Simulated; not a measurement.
**In2S3 (alpha (ferroelectric) quintuple layer): a band-gap study from PBE to G0W0 at the band limit**

Aim: a best estimate of the quasiparticle gap of In2S3 (alpha (ferroelectric) quintuple layer), with each correction and its cost laid out.

Calculated with an electronic-structure code; density functionals, hybrids, G0W0, plane waves, PAW.

Most raw output is cut from this account.

In doubt: masses and optical values from hybrid runs of this build are listed as unsure (step 12), which bears on the screening that GW takes from such a start.

**1. Set-up**

The cell holds 5 atoms: 3 S and 2 In. Cell: a = 3.930 Å, b = 3.930 Å, c = 40.800 Å, α = 90.0°, β = 90.0°, γ = 120.0°. Vacuum lies along c.

The start is a generated structure, not a measured one. The default PAW set here is soft_2. Its files were made with PBE. The Coulomb interaction is cut off across the vacuum.

**2. Relaxing the structure**

A relaxation at this level of theory: leftover forces would pass straight into the levels.

This step: DFT, PBE, plane waves, PAW.

Contents of input.yaml:

```yaml
crystal:
  lattice:
    - [3.93, 0.0, 0.0]
    - [-1.965, 3.4034798369, 0.0]
    - [0.0, 0.0, 40.8]
  atoms:
    - { symbol: S, position: [0.0, 0.0, 0.5833333333] }
    - { symbol: In, position: [0.3333333333, 0.6666666667, 0.5526960784] }
    - { symbol: S, position: [0.3333333333, 0.6666666667, 0.4901960784] }
    - { symbol: In, position: [0.6666666667, 0.3333333333, 0.4485294118] }
    - { symbol: S, position: [0.0, 0.0, 0.4166666667] }
  periodic: [true, true, false]
kpoints:
  mp_grid: { grid: [6, 6, 1] }
hamiltonian:
  xc: pbe
scf:
  occupations: { method: fermi_dirac, width: 0.02 }
relax:
  f_tol: 0.01
  max_steps: 100
  cell: {}
```

Launch:

```sh
$ dft run input.yaml --threads 8 --pin off --max-ram 17510MiB --backend cpu --events-out ev --progress --plain --runs-dir out
```

Elapsed: 5 s, on 8 threads of Intel Xeon 6975P-C (Granite Rapids), shared host; peak memory 0.95 GiB.

Step by step:

```csv
step,energy less that of the first step (eV),largest force component (eV/Å),volume (Å³)
1,0.0000,0.6876,545.73
2,-0.1738,0.1323,543.58
3,-0.1760,0.0215,544.63
4,-0.1761,0.0040,545.20
5*,-0.1760,0.0040,545.20
```

Relaxation steps marked * repeat the geometry before them on a plane-wave basis chosen anew for their cell, so energy and pressure can jump there.

Forces are held to the 6 operations that the run works with; a distortion that breaks them can't arise in this run.

```csv
cell as run,before,after,change
a (Å),3.930,3.928,-0.0 %
b (Å),3.930,3.928,-0.0 %
```

The atoms that moved most (Å, along periodic axes as changes of fractional coordinates times the final cell, across vacuum about the mean position):

```csv
atom,dx,dy,dz,length
S1,0.000,0.000,-0.216,0.216
S5,0.000,0.000,0.196,0.196
In2,0.000,0.000,-0.111,0.111
In4,0.000,0.000,0.102,0.102
S3,0.000,0.000,0.029,0.029
```

Final coordinates:

```xyz
5
Lattice="3.9281 0.0000 0.0000 -1.9640 3.4018 0.0000 0.0000 0.0000 40.8000" Properties=species:S:1:pos:R:3
S     0.0000    0.0000   23.5843
In    0.0000    2.2679   22.4391
S     0.0000    2.2679   20.0287
In    1.9640    1.1339   18.4016
S     0.0000    0.0000   17.1964
```

**3. PBE bands**

Levels along a band path, at the cheap level, show where the edges lie and whether the meshes to come will hold them.

The cell differs from the one that the last finished run ended in (c 40.800 → 36.000 Å).

Contents of input.yaml:

```yaml
crystal:
  lattice:
    - [3.9280832381, 0.0, 0.0]
    - [-1.9640416191, 3.4018198724, 0.0]
    - [0.0, 0.0, 36.0]
  atoms:
    - { symbol: S, position: [0.0, 0.0, 0.5887208904] }
    - { symbol: In, position: [0.3333333333, 0.6666666667, 0.5569093653] }
    - { symbol: S, position: [0.3333333333, 0.6666666667, 0.489955579] }
    - { symbol: In, position: [0.6666666667, 0.3333333333, 0.4447571059] }
    - { symbol: S, position: [0.0, 0.0, 0.4112791096] }
  periodic: [true, true, false]
kpoints:
  mp_grid: { grid: [6, 6, 1] }
  band_path:
    path:
      - [0, 0, 0]
      - [0.5, 0, 0]
      - [0.3333333333333, 0.3333333333333, 0]
      - [0, 0, 0]
    npoints: 10
hamiltonian:
  xc: pbe
scf:
  occupations: { method: fermi_dirac, width: 0.02 }
  n_extra_bands: 5
output:
  eigenvalues: true
  forces: true
  stress: true
  write_density: true
  write_potential: true
  elf: true
  volumetric_format: npy
```

It took 2.8 s on 8 threads; peak memory 1.1 GiB; 18 s of CPU time.

Numbers from this step:

```yaml
filled_bands: 22
gap: 1.163 eV
valence_top_at: k = (0.000, 0.167, 0.000)
conduction_bottom_at: Γ
least_direct_gap: 1.239 eV
cell_height: 36 Å
thickness_between_outer_atoms: 6.388 Å
ionisation_potential_top_face: 5.628 eV
electron_affinity_top_face: 4.465 eV
```

The gap is indirect, with the least direct gap 0.08 eV higher.

The electronic bands at the labelled points (eV, zero at the top of the highest nominally filled band):

```csv
point,band 19,band 20,band 21,band 22,band 23,band 24,band 25,band 26
Γ,-0.38,-0.38,-0.08,-0.08,1.16,2.63,4.25,5.22
halfway,-1.28,-1.14,-0.47,-0.02,2.30,3.13,3.95,5.32
M,-1.82,-1.65,-0.45,-0.13,2.09,2.54,3.39,5.31
halfway,-2.00,-1.77,-0.89,-0.19,2.68,2.88,4.00,5.39
K,-2.02,-1.96,-1.34,-0.15,2.93,3.06,4.47,5.38
halfway,-1.93,-0.85,-0.60,-0.29,2.63,3.32,4.29,4.95
Γ,-0.38,-0.38,-0.08,-0.08,1.16,2.63,4.25,5.22
```

ELF in the ca plane at fractional y = 0.667, with atoms of In and S within 0.2 Å of it. It is the smooth field of the valence electrons, not physical close to the nuclei.

Ten even steps from '0' (0.00) to '9' (0.88), each cell a mean:
```
00000000000000013567874211122210012467776431
00000000000000013678874221110000002467877531
00000000000000013567764211233321012357776421
00000000000000001234543212588863222224543210
00000000000000000011111115899985222222211000
00000000000000000000000026974796210012110000
00000000000000000000000027830486210012110000
00000000000000000000000026986796220012110000
00000000000000000012221114899985222222221000
00000000000000001345553212478753222235554210
```
Columns run along c (16.0 Å, from fractional 0.21 to 0.65 of the cell), rows up along a (3.9 Å). Atoms in or near the plane, at fractional coordinates: In at (0.56, 0.33), S at (0.49, 0.33).

Electrostatic potential energy in the ca plane at fractional y = 0.667, with atoms of In and S within 0.2 Å of it. With pseudopotentials it is smooth inside the atoms' cores, unlike the true potential.

Ten even steps from '0' (-43 eV) to '9' (1 eV), each cell a mean:
```
99999999999999999999888778899999988888889999
99999999999999999998887778899999999888889999
99999999999999999999888778899999988888889999
99999999999999999999998888888899877778899999
99999999999999999999999988743578741147899999
99999999999999999999999998400047500004789999
99999999999999999999999997202037400003789999
99999999999999999999999998400057510005889999
99999999999999999999999988864688752247899999
99999999999999999999988888888999887778899999
```
Columns run along c (16.0 Å, from fractional 0.21 to 0.65 of the cell; values clipped at the 3rd and 97th percentile), rows up along a (3.9 Å). Atoms in or near the plane, at fractional coordinates: In at (0.56, 0.33), S at (0.49, 0.33).

**4. PBE+SOC**

Spin-orbit coupling can split or shift the edges; a non-collinear run measures by how much.

This step: DFT, PBE with spin-orbit coupling, plane waves, PAW.

Edit input.yaml of step 3 so:

```diff
@@ -25,3 +25,6 @@
   occupations: { method: fermi_dirac, width: 0.02 }
-  n_extra_bands: 5
+  n_extra_bands: 10
+magnetization:
+  noncollinear: true
+  spin_orbit: true
 output:
```

It took 22 s on 8 threads; peak memory 3.1 GiB; 2.5 min of CPU time.

Numbers from this step:

```
gap                             : 1.162 eV
valence top at                  : k = (0.000, 0.167, 0.000)
conduction bottom at            : Γ
least direct gap                : 1.213 eV
ionisation potential (top face) : 5.625 eV
electron affinity (top face)    : 4.463 eV
```

The gap is that of PBE.

**5. HSE06**

HSE06 mixes in a quarter of exact exchange at short range. Exchange couples all pairs of k points, which makes a full band path dear, so levels are read on the mesh and at chosen points.

This step: DFT, HSE06, plane waves, PAW.

Contents of input.yaml:

```yaml
crystal:
  lattice:
    - [3.9280832381, 0.0, 0.0]
    - [-1.9640416191, 3.4018198724, 0.0]
    - [0.0, 0.0, 36.0]
  atoms:
    - { symbol: S, position: [0.0, 0.0, 0.5887208904] }
    - { symbol: In, position: [0.3333333333, 0.6666666667, 0.5569093653] }
    - { symbol: S, position: [0.3333333333, 0.6666666667, 0.489955579] }
    - { symbol: In, position: [0.6666666667, 0.3333333333, 0.4447571059] }
    - { symbol: S, position: [0.0, 0.0, 0.4112791096] }
  periodic: [true, true, false]
kpoints:
  mp_grid: { grid: [3, 3, 1] }
  band_path:
    path:
      - [0.0, 0.0, 0.0]
      - [0.5, 0.0, 0.0]
      - [0.3333333333, 0.3333333333, 0.0]
      - [0.0, 0.1666666667, 0.0]
    npoints: 1
hamiltonian:
  xc: hse06
scf:
  occupations: { method: fixed }
  n_extra_bands: 5
  convergence: { dr2_threshold: 1.0e-10 }
output:
  eigenvalues: true
  write_density: true
  write_potential: true
  elf: true
  volumetric_format: npy
```

Run time: 31 s. Hardware: 8 threads; peak memory 1.3 GiB.

This step gave:

```
gap                             : 2.019 eV
valence top at                  : k = (0.000, 0.167, 0.000)
conduction bottom at            : Γ
least direct gap                : 2.077 eV
ionisation potential (top face) : 6.130 eV
electron affinity (top face)    : 4.111 eV
```

The gap stands +0.86 eV against PBE.

**6. PBE0**

PBE0 keeps its quarter of exact exchange at all distances, which suits crystals with ε∞ near 4 best.

This step: DFT, PBE0, plane waves, PAW.

Edit input.yaml of step 5 so:

```diff
@@ -22,3 +22,3 @@
 hamiltonian:
-  xc: hse06
+  xc: pbe0
 scf:
@@ -26,3 +26,2 @@
   n_extra_bands: 5
-  convergence: { dr2_threshold: 1.0e-10 }
 output:
```

Run time: 42 s. Hardware: 8 threads; peak memory 1.3 GiB.

Numbers from this step:

```yaml
gap: 2.708 eV
valence_top_at: k = (0.000, 0.167, 0.000)
conduction_bottom_at: Γ
least_direct_gap: 2.775 eV
ionisation_potential_top_face: 6.483 eV
electron_affinity_top_face: 3.775 eV
```

The gap stands +1.55 eV against PBE.

**7. G0W0, 6×6×1 mesh, 94 empty bands, screening to 19.5 eV**

Now the one-shot GW correction: screening in the RPA, then the self-energy of the levels asked for.

This step: G0W0 on PBE, plane waves, PAW.

Contents of input.yaml:

```yaml
crystal:
  lattice:
    - [3.9280832381, 0.0, 0.0]
    - [-1.9640416191, 3.4018198724, 0.0]
    - [0.0, 0.0, 36.0]
  atoms:
    - { symbol: S, position: [0.0, 0.0, 0.5887208904] }
    - { symbol: In, position: [0.3333333333, 0.6666666667, 0.5569093653] }
    - { symbol: S, position: [0.3333333333, 0.6666666667, 0.489955579] }
    - { symbol: In, position: [0.6666666667, 0.3333333333, 0.4447571059] }
    - { symbol: S, position: [0.0, 0.0, 0.4112791096] }
  periodic: [true, true, false]
kpoints:
  mp_grid: { grid: [6, 6, 1] }
hamiltonian:
  xc: pbe
scf:
  occupations: { method: fixed }
gw:
  n_empty_bands: 94
  ecut_chi: 19.5
  qp_bands: [v2, c2]
  qp_kpoints: band_edges
  screening: { model: contour_deformation }
```

Run time: 17 s. Hardware: 8 threads; peak memory 2 GiB.

Numbers from this step:

| Quantity | Value |
| --- | --- |
| bands summed | 116 |
| plane waves in the screening matrix | 115 |
| G0W0 gap on the mesh | 2.379 eV |
| k of the valence top | 0, 0.1667, 0 |
| k of the conduction bottom | 0, 0, 0 |
| starting gap on the mesh | 1.163 eV |
| least direct G0W0 gap on the computed points | 2.455 eV |

The gap on the mesh goes from 1.16 eV to 2.38 eV, a correction of +1.22 eV. Between the two edge states, bare exchange in place of the xc potential would open the gap by 6.11 eV, and correlation takes back 4.89 eV.

**8. G0W0, 6×6×1 mesh, 266 empty bands, screening to 39 eV**

Another rung: the empty bands reach about as high as the screening cutoff, so the two stay in balance.

Edit input.yaml of step 7 so:

```diff
@@ -19,4 +19,4 @@
 gw:
-  n_empty_bands: 94
-  ecut_chi: 19.5
+  n_empty_bands: 266
+  ecut_chi: 39.0
   qp_bands: [v2, c2]
```

Wall time 74 s (8 threads); peak memory 5.9 GiB; 6.6 min of CPU time.

This step gave:

| Property | Result |
| --- | --- |
| bands summed | 288 |
| plane waves in the screening matrix | 217 |
| G0W0 gap on the mesh | 2.292 eV |
| k of the valence top | 0, 0.1667, 0 |
| k of the conduction bottom | 0, 0, 0 |
| starting gap on the mesh | 1.163 eV |
| least direct G0W0 gap on the computed points | 2.367 eV |

Against the run with 6×6×1 mesh, 94 empty bands, screening to 19.5 eV, the gap moves by −0.09 eV.

**9. G0W0, 6×6×1 mesh, 572 empty bands, screening to 65 eV**

Edit input.yaml of step 8 so:

```diff
@@ -18,5 +18,6 @@
   occupations: { method: fixed }
+  convergence: { dr2_threshold: 1.0e-10 }
 gw:
-  n_empty_bands: 266
-  ecut_chi: 39.0
+  n_empty_bands: 572
+  ecut_chi: 65.0
   qp_bands: [v2, c2]
```

Elapsed: 2.8 min, on 8 threads; peak memory 13 GiB; 19 min of CPU time.

This step gave:

```
bands summed                                 : 594
plane waves in the screening matrix          : 605
G0W0 gap on the mesh                         : 2.320 eV
k of the valence top                         : 0, 0.1667, 0
k of the conduction bottom                   : 0, 0, 0
starting gap on the mesh                     : 1.163 eV
least direct G0W0 gap on the computed points : 2.390 eV
```

Against the run with 6×6×1 mesh, 266 empty bands, screening to 39 eV, the gap moves by +0.03 eV.

**10. G0W0, 6×6×1 mesh, 1051 empty bands, screening to 97.5 eV**

Edit input.yaml of step 9 so:

```diff
@@ -18,6 +18,5 @@
   occupations: { method: fixed }
-  convergence: { dr2_threshold: 1.0e-10 }
 gw:
-  n_empty_bands: 572
-  ecut_chi: 65.0
+  n_empty_bands: 1051
+  ecut_chi: 97.5
   qp_bands: [v2, c2]
```

Run time: 14 min. Hardware: 8 threads; peak memory 15 GiB.

This step gave:

```
bands summed                                 : 1073
plane waves in the screening matrix          : 1059
q-points in the mesh                         : 36
G0W0 gap on the mesh                         : 2.353 eV
k of the valence top                         : 0, 0.1667, 0
k of the conduction bottom                   : 0, 0, 0
starting gap on the mesh                     : 1.163 eV
Z at the valence top                         : 0.7265
Z at the conduction bottom                   : 0.7689
least direct G0W0 gap on the computed points : 2.420 eV
```

Against the run with 6×6×1 mesh, 572 empty bands, screening to 65 eV, the gap moves by +0.03 eV.

Limits: finite bands, cutoff and mesh; coarse mesh for a sheet; no spin-orbit coupling. v1 is the top filled band, c1 the lowest empty one. Levels before and after the correction, in eV, zero at the valence-band top of each column:

```csv
,conduction bottom,valence top
Kohn-Sham,1.16,0.00
G0W0,2.35,0.00
```

```csv
,level,occupation,energy (eV)
Kohn-Sham,Γ v2-v1,2,-0.076
Kohn-Sham,Γ c1,0,1.163
Kohn-Sham,Γ c2,0,2.627
Kohn-Sham,(0 0.167 0) v2,2,-0.443
Kohn-Sham,(0 0.167 0) v1,2,0.000
Kohn-Sham,(0 0.167 0) c1,0,1.994
Kohn-Sham,(0 0.167 0) c2,0,3.263
G0W0,Γ v2-v1,2,-0.067
G0W0,Γ c1,0,2.353
G0W0,Γ c2,0,3.874
G0W0,(0 0.167 0) v2,2,-0.476
G0W0,(0 0.167 0) v1,2,0.000
G0W0,(0 0.167 0) c1,0,3.294
G0W0,(0 0.167 0) c2,0,4.577
```

The parts of the quasiparticle energy at the two band edges (eV; QP = start + Σx + Σc − Vxc):

```csv
run,edge,start,Σx,Σc,Vxc,Z,QP
116 bands,valence top,-6.34,-18.44,2.53,-15.79,0.75,-6.46
116 bands,conduction bottom,-5.17,-10.11,-2.36,-13.56,0.78,-4.08
288 bands,valence top,-6.34,-18.44,2.36,-15.79,0.74,-6.63
288 bands,conduction bottom,-5.17,-10.11,-2.62,-13.56,0.78,-4.34
594 bands,valence top,-6.34,-18.44,2.13,-15.79,0.73,-6.86
594 bands,conduction bottom,-5.17,-10.11,-2.82,-13.56,0.77,-4.54
1073 bands,valence top,-6.34,-18.44,1.95,-15.79,0.73,-7.04
1073 bands,conduction bottom,-5.17,-10.11,-2.96,-13.56,0.77,-4.68
```

**11. G0W0@PBE, 3×3×1 mesh, 266 empty bands, screening to 39 eV**

Only the mesh changes. It samples the long-range screening, which converges on its own terms. Bands and cutoff differ from the step before, so it is read against an earlier run that matches them.

Edit input.yaml of step 10 so:

```diff
@@ -13,3 +13,3 @@
 kpoints:
-  mp_grid: { grid: [6, 6, 1] }
+  mp_grid: { grid: [3, 3, 1] }
 hamiltonian:
@@ -19,4 +19,4 @@
 gw:
-  n_empty_bands: 1051
-  ecut_chi: 97.5
+  n_empty_bands: 266
+  ecut_chi: 39.0
   qp_bands: [v2, c2]
```

Wall time 15 s (8 threads); peak memory 2.9 GiB; 84 s of CPU time.

Numbers from this step:

* bands summed: 288
* plane waves in the screening matrix: 217
* G0W0 gap on the mesh: 2.025 eV
* k of the valence top: 0, 0.3333, 0
* k of the conduction bottom: 0, 0, 0
* starting gap on the mesh: 1.227 eV
* least direct G0W0 gap on the computed points: 2.039 eV

Against the run with 6×6×1 mesh, 266 empty bands, screening to 39 eV, the gap moves by −0.27 eV, while the start moved by +0.06 eV. A band edge is found at another k point on this mesh.

**12. G0W0@HSE06, 6×6×1 mesh, 266 empty bands, screening to 39 eV**

One-shot GW remembers its start. Another functional's orbitals and levels show by how much.

This step: G0W0 on HSE06, plane waves, PAW.

Edit input.yaml of step 11 so:

```diff
@@ -13,5 +13,5 @@
 kpoints:
-  mp_grid: { grid: [3, 3, 1] }
+  mp_grid: { grid: [6, 6, 1] }
 hamiltonian:
-  xc: pbe
+  xc: hse06
 scf:
```

Run time: 4.8 min. Hardware: 8 threads; peak memory 7.6 GiB; 29 min of CPU time.

Numbers from this step:

| Item | Value |
| --- | --- |
| bands summed | 288 |
| plane waves in the screening matrix | 217 |
| G0W0 gap on the mesh | 2.734 eV |
| k of the valence top | 0, 0.1667, 0 |
| k of the conduction bottom | 0, 0, 0 |
| starting gap on the mesh | 1.970 eV |
| least direct G0W0 gap on the computed points | 2.779 eV |

Against the run with 6×6×1 mesh, 266 empty bands, screening to 39 eV on PBE, the gap moves by +0.44 eV, while the start moved by +0.81 eV.

**13. The ladder**

Times are wall times on 8 threads of Intel Xeon 6975P-C (Granite Rapids), shared host, good to a factor of about two. G0W0 rows are gaps on the mesh, lowered by the amount that the mesh misses the start's edges, a rough step that assumes the same correction there.

```csv
level,gap (eV),least direct gap (eV),time
PBE,1.16,1.24,2.8 s
PBE+SOC,1.16,1.21,22 s
HSE06,2.02,2.08,31 s
PBE0,2.71,2.78,42 s
G0W0@PBE (94 empty bands),2.38,-,17 s
G0W0@PBE (266 empty bands),2.29,-,74 s
G0W0@PBE (572 empty bands),2.32,-,2.8 min
G0W0@PBE (1051 empty bands),2.35,-,14 min
"G0W0@PBE (266 empty bands, 3×3×1)",1.96,-,15 s
G0W0@HSE06 (266 empty bands),2.73,-,4.8 min
```

**14. Adding up the best estimate**

```csv
term,eV,running total (eV)
"G0W0 on the mesh, top rung",2.353,2.353
"to the limit, by a line in one over the bands through the two top rungs",+0.042,2.395
"spin-orbit change, from PBE",−0.001,2.394
```

Changes that are not added in, each against a run with equal bands and cutoff:

```csv
change,eV
start HSE06,+0.44
```

**15. Outcome**

```json
{"PBE gap": "1.16 eV, indirect", "HSE06": "2.02 eV", "PBE0": "2.71 eV", "G0W0, top rung on the mesh": "2.35 eV", "best estimate, G0W0@PBE with spin-orbit change": "2.39 eV", "GW settings of the top rung": "6×6×1 mesh, 1051 empty bands, screening to 97.5 eV", "known limits": "one-shot GW, static lattice; coarse mesh for a sheet"}
```

In words: The best estimate for G0W0@PBE is 2.39 eV, indirect by PBE+SOC, against 1.16 eV at the start (both with spin-orbit coupling). The pair of rungs below gives a limit −0.05 eV away. Of the changes left open the largest, +0.44 eV, comes from starting at HSE06. Among the functionals PBE0 comes nearest: +0.31 eV from the estimate. All runs took 25 min, 93 % of it in G0W0. The mesh in the plane is coarse for a sheet; gap and any exciton binding can still move on denser ones.

[Paths, hosts, dates, memory and timing lines, banners, echoed tables and standing remarks are left out of the program output.]

[Logs are printed without paths, hosts, clocks, repeated set-up lines and the standing remarks that a program may print on its own settings, such as how far it seeks lower states.]

[Runs of the session that timed out or met a known fault of the program may be left out.]

[Cells called generated may have been cut or substituted from an entry of the Crystallography Open Database or the Materials Project.]

[Hosts, paths, dates, database ids (printed as entryN), source tags and the programs' standing remarks are cut or masked in the printed files.]
